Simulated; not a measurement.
# Scatterers in a linear Cu chain, part 2 of 5

Wanted: T(E), conductance and thermopower of the chain with each of a few defects.

DFT LDA, plane waves, PAW; relaxation of a chain's period (the session's first sound run).

So far. Step 2 (The relaxed wire): The cell's length comes to 2.215 Å with no moment.

## 3. Bands of the perfect wire

This step: DFT LDA, plane waves, PAW; channels and complex bands of a perfect chain.

At the relaxed period the Bloch states of the perfect chain are found at each energy: those that move forward count the open channels, and those that decay describe how a disturbance dies away inside the wire itself. An energy step of 0.035 eV is under the 0.039 eV that the program asks for its thermal average at 300 K.

input.yaml reads:

```yaml
crystal:
  lattice:
    - [7.5, 0.0, 0.0]
    - [0.0, 7.5, 0.0]
    - [0.0, 0.0, 2.2148083917]
  atoms:
    - { symbol: Cu, position: [0.5, 0.5, 0.0] }
kpoints:
  mp_grid: { grid: [1, 1, 37] }
scf:
  occupations: { method: fermi_dirac, width: 0.05 }
hamiltonian:
  xc: lda
output:
  transmission:
    e_range: [-2, 2]
    de: 0.035
    kmesh: [1, 1]
    reduced_basis: true
    leads: [[0, 0]]
```

Started as:

```bash
$ dft run input.yaml --threads 4 --pin off --max-ram 8192MiB --backend cpu --events-out ev --progress --plain --runs-dir out
```

Numbers of over 12 decimals in the logs are rounded to 6 here.

What it wrote:

```text
[...]
Crystal: 1 atoms, lattice volume = 124.583 Å³
Basis set: ecut = 420 eV, 2463 PW (Γ)
Bands: 14, of which v1, the nominal top of the filled ones, is band 10 counted from 1 (9 counted from 0)
Symmetry: 16 space group operations
[...]
k-points: 19 of 37
[...]
SCF iter   1: F=—  HF=-6553.120116 eV  |F-HF|=—  |Δ(HF+E_count)|=         —  Δρ=5.96e-3  dr2=1.94e-2  ethr=1.77e-3  ⟨swp⟩=5.3  Hψ=1531  notcnv=0
[...]
SCF iter   7: F=-6553.120402 eV  HF=-6553.120402 eV  |F-HF|=1.80e-8  |Δ(HF+E_count)|=   9.64e-8  Δρ=6.01e-6  dr2=2.95e-8  ethr=5.26e-10  ⟨swp⟩=2.5  Hψ=748  notcnv=0
SCF 1 converged in 7 iterations: F = -6553.120402 eV  dr2 = 2.95e-8
[...]
transmission: 3 of 18 steps passed
transmission: 6 of 18 steps passed
[...]
transmission: 18 of 18 steps passed
SCF converged after 7 iterations
Free energy (F): -6553.120402 eV
[...]
Internal energy: -6553.104899 eV  (E = F + TS)
E sigma→0 (E₀):  -6553.112650 eV
Entropy (-TS):   -0.015503 eV (-15.503 meV/atom)
Fermi energy:    -3.533698 eV
[...]
--- Band table (eV; the first three rows and the last of 19) ---
  k-point 0: bands = [... 6 lower, -4.5334, -4.5309, -3.6035, -3.6035, -0.4683, -0.4683, 1.4891, 2.7498]
  k-point 1: bands = [... 6 lower, -4.5301, -4.5277, -3.6268, -3.6268, -0.4327, -0.4327, 1.5105, 2.7715]
  k-point 2: bands = [... 6 lower, -4.5204, -4.5180, -3.6938, -3.6938, -0.3283, -0.3283, 1.5747, 2.8367]
  k-point 18: bands = [... 6 lower, -4.0815, -4.0810, -3.6692, 0.7344, 4.0894, 6.8711, 6.8711, 8.5889]
--- Transmission ---
  basis      : 497 plane waves across, 3 finite elements along
  points     : 1, standing for a mesh of 1 x 1
  filling    : by the input's occupations and mesh, since the crystals that have channels conduct as metals do. If one of these is a semiconductor, that mesh has misplaced its level
  energies   : 115 from -2.000000 to 1.990000 eV about the Fermi level, 0.035000 eV apart; the leads are filled to 0.000000 eV, and channels, transmission and decay are at -0.005000 eV
  crystal 0  : Cu1, at the sites [0, 0], period 2.2148 Å: whole cells are its period
    offset         : up to 0.0000 Å between an atom of the period and one for which it stands
    filled         : 42.5 meV over the level at which it is neutral
    channels       : 1.000000e0 a spin
    conductance    : 1.5593e14 S/m² at 300 K; may be off by some 0.0 % by where its bands' edges are placed, 36.7 % from the distance to neutral
```

Run time: 6.7 s. Hardware: 4 threads of Intel Xeon Platinum 8259CL at 2.50GHz (Skylake/Cascade Lake), shared host; peak memory 0.49 GiB; 23 s of CPU time.

Numbers from this step:

| Quantity | Value |
| --- | --- |
| energy at zero smearing | -6553.1127 eV |
| channels at the energy nearest the Fermi level, one spin | 1 |
| conductance of the lead as this run defines it | 1.132 G₀ |
| band gap | 0 eV |

The open channels of the lead, one spin by energy, zero at the Fermi level:

| energy (eV) | open channels of the lead, one spin |
| --- | --- |
| -2.00 | 3 |
| -1.90 | 3 |
| -1.79 | 3 |
| -1.69 | 3 |
| -1.58 | 3 |
| -1.48 | 3 |
| -1.37 | 3 |
| -1.23 | 4 |
| -1.12 | 4 |
| -1.02 | 4 |
| -0.92 | 6 |
| -0.81 | 6 |
| -0.70 | 6 |
| -0.60 | 6 |
| -0.49 | 4 |
| -0.39 | 4 |
| -0.28 | 4 |
| -0.18 | 4 |
| -0.07 | 3 |
| -0.01 | 1 |
| 0.07 | 1 |
| 0.17 | 1 |
| 0.28 | 1 |
| 0.38 | 1 |
| 0.48 | 1 |
| 0.59 | 1 |
| 0.69 | 1 |
| 0.80 | 1 |
| 0.91 | 1 |
| 1.01 | 1 |
| 1.11 | 1 |
| 1.22 | 1 |
| 1.36 | 1 |
| 1.47 | 1 |
| 1.57 | 1 |
| 1.68 | 1 |
| 1.78 | 1 |
| 1.89 | 1 |
| 1.99 | 1 |

The slowest values at each energy, most degenerate partners merged, listed up to 1.5 1/Å. Im kz of the slowest decaying states against energy, zero at the Fermi level:

| energy (eV) | decay 1 (Å⁻¹) | decay 2 (Å⁻¹) | decay 3 (Å⁻¹) | decay 4 (Å⁻¹) |
| --- | --- | --- | --- | --- |
| -2.0000 | 0.610 | 1.06 | 1.07 | 1.37 |
| -1.7550 | 0.507 | 0.962 | 0.969 | 1.35 |
| -1.5100 | 0.369 | 0.830 | 0.835 | 1.32 |
| -1.2650 | 0.108 | 0.634 | 0.639 | 1.30 |
| -0.9850 | 1.28 | 1.29 | 1.44 | - |
| -0.7400 | 1.26 | 1.27 | 1.42 | - |
| -0.4950 | 0.301 | 0.302 | 1.24 | 1.24 |
| -0.2500 | 0.671 | 0.672 | 1.21 | 1.22 |
| -0.0050 | 0.125 | 0.226 | 0.859 | 0.859 |
| 0.2400 | 0.258 | 0.385 | 0.990 | 0.990 |
| 0.4850 | 0.325 | 0.491 | 1.09 | 1.09 |
| 0.7650 | 0.370 | 0.584 | 1.09 | 1.15 |
| 1.0100 | 0.391 | 0.650 | 1.06 | 1.13 |
| 1.2550 | 0.401 | 0.707 | 1.02 | 1.12 |
| 1.5000 | 0.399 | 0.756 | 0.989 | 1.11 |
| 1.7450 | 0.388 | 0.799 | 0.954 | 1.09 |

By hand: the program gives 1.5593 × 10^14 S/m² over the cell's cross-section of 56.25 Å² = 5.625 × 10^-19 m², so one cell conducts 8.771 × 10^-5 S. Divided by G0 = 2e²/h = 7.748 × 10^-5 S this is 1.13 G0, a resistance of 11.4 kΩ.

At the computed energy nearest the Fermi level there are 1 channel a spin, and the thermal average gives 1.13 G₀.

## 4. Relaxing the junction, k-mesh 1×1×2, defect C set into the chain

This step: DFT LDA, plane waves, PAW; relaxation of a junction in a chain, ends held.

System of this step: linear Cu chain, C set into the chain. The cell holds 14 atoms: 13 Cu and 1 C. Its edges and angles: a = 7.500 Å, b = 7.500 Å, c = 30.289 Å, α = 90.0°, β = 90.0°, γ = 90.0°. Regions: held atoms, 7 atoms (7 Cu); free atoms, 7 atoms (6 Cu and 1 C). Vacuum lies along a and b. The structure's axis is c.

7 atoms at the defect are free to relax, while 7 stay where the perfect chain has them, so that the ends still repeat as a lead.

input.yaml reads:

```yaml
crystal:
  lattice:
    - [7.5, 0.0, 0.0]
    - [0.0, 7.5, 0.0]
    - [0.0, 0.0, 30.2893090925]
  atoms:
    - { symbol: Cu, position: [0.5, 0.5, 0.0] }
    - { symbol: Cu, position: [0.5, 0.5, 0.073121786] }
    - { symbol: Cu, position: [0.5, 0.5, 0.146243573] }
    - { symbol: Cu, position: [0.5, 0.5, 0.219365359] }
    - { symbol: Cu, position: [0.5, 0.5, 0.292487146] }
    - { symbol: Cu, position: [0.5, 0.5, 0.365608932] }
    - { symbol: Cu, position: [0.5, 0.5, 0.438730719] }
    - { symbol: Cu, position: [0.5, 0.5, 0.561269281] }
    - { symbol: Cu, position: [0.5, 0.5, 0.634391068] }
    - { symbol: Cu, position: [0.5, 0.5, 0.707512854] }
    - { symbol: Cu, position: [0.5, 0.5, 0.780634641] }
    - { symbol: Cu, position: [0.5, 0.5, 0.853756427] }
    - { symbol: Cu, position: [0.5, 0.5, 0.926878214] }
    - { symbol: C, position: [0.5, 0.5, 0.503968258] }
kpoints:
  mp_grid: { grid: [1, 1, 2] }
scf:
  occupations: { method: fermi_dirac, width: 0.05 }
hamiltonian:
  xc: lda
relax:
  constraints: [{ sites: [0, 1, 2, 3, 10, 11, 12] }]
  f_tol: 0.03
  max_steps: 40
```

What it wrote:

```text
[...]
Crystal: 14 atoms, lattice volume = 1703.774 Å³
Basis set: ecut = 420 eV, 33365 PW (Γ)
Bands: 151, of which v1, the nominal top of the filled ones, is band 126 counted from 1 (125 counted from 0)
Symmetry: 8 space group operations
[...]
k-points: 2
[...]
SCF iter   1: F=—  HF=-85429.629779 eV  |F-HF|=—  |Δ(HF+E_count)|=         —  Δρ=8.90e-3  dr2=5.20e0  ethr=1.77e-3  ⟨swp⟩=7.5  Hψ=1290  notcnv=0  defer=2
[...]
SCF iter  13: F=-85429.333750 eV  HF=-85429.333756 eV  |F-HF|=6.25e-6  |Δ(HF+E_count)|=   3.18e-6  Δρ=2.80e-5  dr2=1.55e-5  ethr=8.96e-9  ⟨swp⟩=3.0  Hψ=967  notcnv=0
SCF 1 converged in 13 iterations: F = -85429.333750 eV  dr2 = 1.55e-5
[...]
relax step   1: F+E_penalty+E_count = -85429.33374964 eV  Δ(F+E_penalty+E_count) = +0.000e0 eV  max|allowed force component| = 2.701e0 eV/Å  Δτ_max = 0.0000 Å  (13 SCF iters, dr2 threshold 2.25e-5 eV, accepted)
[...]
SCF iter  10: F=-85429.603963 eV  HF=-85429.604011 eV  |F-HF|=4.79e-5  |Δ(HF+E_count)|=   3.99e-5  Δρ=5.27e-5  dr2=6.33e-5  ethr=3.98e-8  ⟨swp⟩=2.0  Hψ=795  notcnv=0
SCF 2 converged in 10 iterations: F = -85429.603963 eV  dr2 = 6.33e-5
relax step   2: F+E_penalty+E_count = -85429.60396262 eV  Δ(F+E_penalty+E_count) = -2.702e-1 eV  max|allowed force component| = 1.926e0 eV/Å  Δτ_max = 0.0564 Å  (10 SCF iters, dr2 threshold 1.00e-4 eV, accepted)
SCF iter   1: F=—  HF=-85429.819624 eV  |F-HF|=—  |Δ(HF+E_count)|=         —  Δρ=6.32e-3  dr2=6.53e-1  ethr=2.49e-3  ⟨swp⟩=3.5  Hψ=628  notcnv=0  defer=27
[...]
SCF iter  11: F=-85429.746909 eV  HF=-85429.746910 eV  |F-HF|=1.53e-6  |Δ(HF+E_count)|=   6.86e-6  Δρ=3.17e-5  dr2=2.08e-5  ethr=3.98e-8  ⟨swp⟩=2.0  Hψ=861  notcnv=0
SCF 3 converged in 11 iterations: F = -85429.746909 eV  dr2 = 2.08e-5
relax step   3: F+E_penalty+E_count = -85429.74690884 eV  Δ(F+E_penalty+E_count) = -1.429e-1 eV  max|allowed force component| = 4.381e-2 eV/Å  Δτ_max = 0.0651 Å  (11 SCF iters, dr2 threshold 1.00e-4 eV, accepted)
[...]
relax step   4: F+E_penalty+E_count = -85429.74692659 eV  Δ(F+E_penalty+E_count) = -1.774e-5 eV  max|allowed force component| = 3.915e-2 eV/Å  Δτ_max = 0.0000 Å  (7 SCF iters, accepted)
SCF iter   1: F=—  HF=-85429.747480 eV  |F-HF|=—  |Δ(HF+E_count)|=         —  Δρ=1.19e-4  dr2=2.74e-4  ethr=1.63e-6  ⟨swp⟩=2.0  Hψ=525  notcnv=0  defer=28
[...]
SCF iter   9: F=-85429.746989 eV  HF=-85429.746989 eV  |F-HF|=3.90e-8  |Δ(HF+E_count)|=   8.51e-8  Δρ=1.63e-6  dr2=7.73e-8  ethr=3.98e-11  ⟨swp⟩=4.0  Hψ=839  notcnv=0
SCF 5 converged in 9 iterations: F = -85429.746989 eV  dr2 = 7.73e-8
relax step   5: F+E_penalty+E_count = -85429.74698919 eV  Δ(F+E_penalty+E_count) = -6.261e-5 eV  max|allowed force component| = 5.204e-4 eV/Å  Δτ_max = 0.0023 Å  (9 SCF iters, accepted)
SCF converged after 9 iterations
Free energy (F): -85429.746989 eV
[...]
Internal energy: -85429.576044 eV  (E = F + TS)
E sigma→0 (E₀):  -85429.661517 eV
Entropy (-TS):   -0.170945 eV (-12.210 meV/atom)
Fermi energy:    -3.457377 eV
[...]
--- Forces (eV/Å), atoms counted from 1 ---
  atom   1  Cu    -0.00000000     0.00000000    -0.00000092
  atom   2  Cu    -0.00000000     0.00000000     0.01130997
  atom   3  Cu    -0.00000000     0.00000000    -0.03502852
  atom   4  Cu    -0.00000000     0.00000000     0.28287753
  atom   5  Cu    -0.00000000     0.00000000    -0.00000861
  atom   6  Cu    -0.00000000     0.00000000     0.00015359
  atom   7  Cu    -0.00000000     0.00000000     0.00005517
  atom   8  Cu     0.00000000     0.00000000    -0.00013283
  atom   9  Cu     0.00000000     0.00000000    -0.00052043
  atom  10  Cu     0.00000000     0.00000000     0.00010593
  atom  11  Cu     0.00000000     0.00000000    -0.28256646
  atom  12  Cu     0.00000000     0.00000000     0.03503789
  atom  13  Cu     0.00000000     0.00000000    -0.01131185
  atom  14  C     -0.00000000     0.00000000     0.00009728
  max |Σ_I F_I| component: 6.77e-5 eV/Å
--- Relaxed structure (5 steps of the walk, 5 accepted, 0 SCFs on fresh bases) ---
  F+E_penalty+E_count = -85429.74698919 eV   max|allowed force component| = 5.204e-4 eV/Å
  atoms:
    - { symbol: Cu, position: [0.5, 0.5, 0.0] }
    - { symbol: Cu, position: [0.5, 0.5, 0.073122] }
    - { symbol: Cu, position: [0.5, 0.5, 0.146244] }
    - { symbol: Cu, position: [0.5, 0.5, 0.219365] }
    - { symbol: Cu, position: [0.5, 0.5, 0.293695] }
    - { symbol: Cu, position: [0.5, 0.5, 0.368578] }
    - { symbol: Cu, position: [0.5, 0.5, 0.442681] }
    - { symbol: Cu, position: [0.5, 0.5, 0.557324] }
    - { symbol: Cu, position: [0.5, 0.5, 0.631426] }
    - { symbol: Cu, position: [0.5, 0.5, 0.706307] }
    - { symbol: Cu, position: [0.5, 0.5, 0.780635] }
    - { symbol: Cu, position: [0.5, 0.5, 0.853756] }
    - { symbol: Cu, position: [0.5, 0.5, 0.926878] }
    - { symbol: C, position: [0.5, 0.5, 0.500002] }
```

Run time: 35 s. Hardware: 4 threads; peak memory 2.4 GiB; 2.2 min of CPU time.

Step by step:

| step | energy less that of the first step (eV) | largest force component (eV/Å) |
| --- | --- | --- |
| 1 | 0.0000 | 2.7012 |
| 2 | -0.2702 | 1.9258 |
| 3 | -0.4132 | 0.0438 |
| 4 | -0.4132 | 0.0392 |
| 5 | -0.4132 | 0.0005 |

The run keeps the 8 symmetry operations that it works with, so distortions that break them were not tested.

The atoms that moved most (Å):

| atom | dx | dy | dz | length |
| --- | --- | --- | --- | --- |
| C14 | 0.000 | 0.000 | -0.120 | 0.120 |
| Cu7 | 0.000 | 0.000 | 0.120 | 0.120 |
| Cu8 | 0.000 | 0.000 | -0.120 | 0.120 |
| Cu6 | 0.000 | 0.000 | 0.090 | 0.090 |
| Cu9 | 0.000 | 0.000 | -0.090 | 0.090 |
| Cu5 | 0.000 | 0.000 | 0.037 | 0.037 |
| Cu10 | 0.000 | 0.000 | -0.037 | 0.037 |

This step gave:

- energy at zero smearing: -85429.6615 eV

The largest force component on a free atom ends at 0.001 eV/Å, under the limit of 0.03. C ends nearest to Cu at 1.74 Å and Cu at 1.74 Å.

[end of part 2 of 5]

[Logs are printed without paths, hosts, clocks, repeated set-up lines and the standing remarks that a program may print on its own settings, such as how far it seeks lower states.]

[Hosts, paths, dates, database ids (printed as entryN), source tags and the programs' standing remarks are cut or masked in the printed files.]
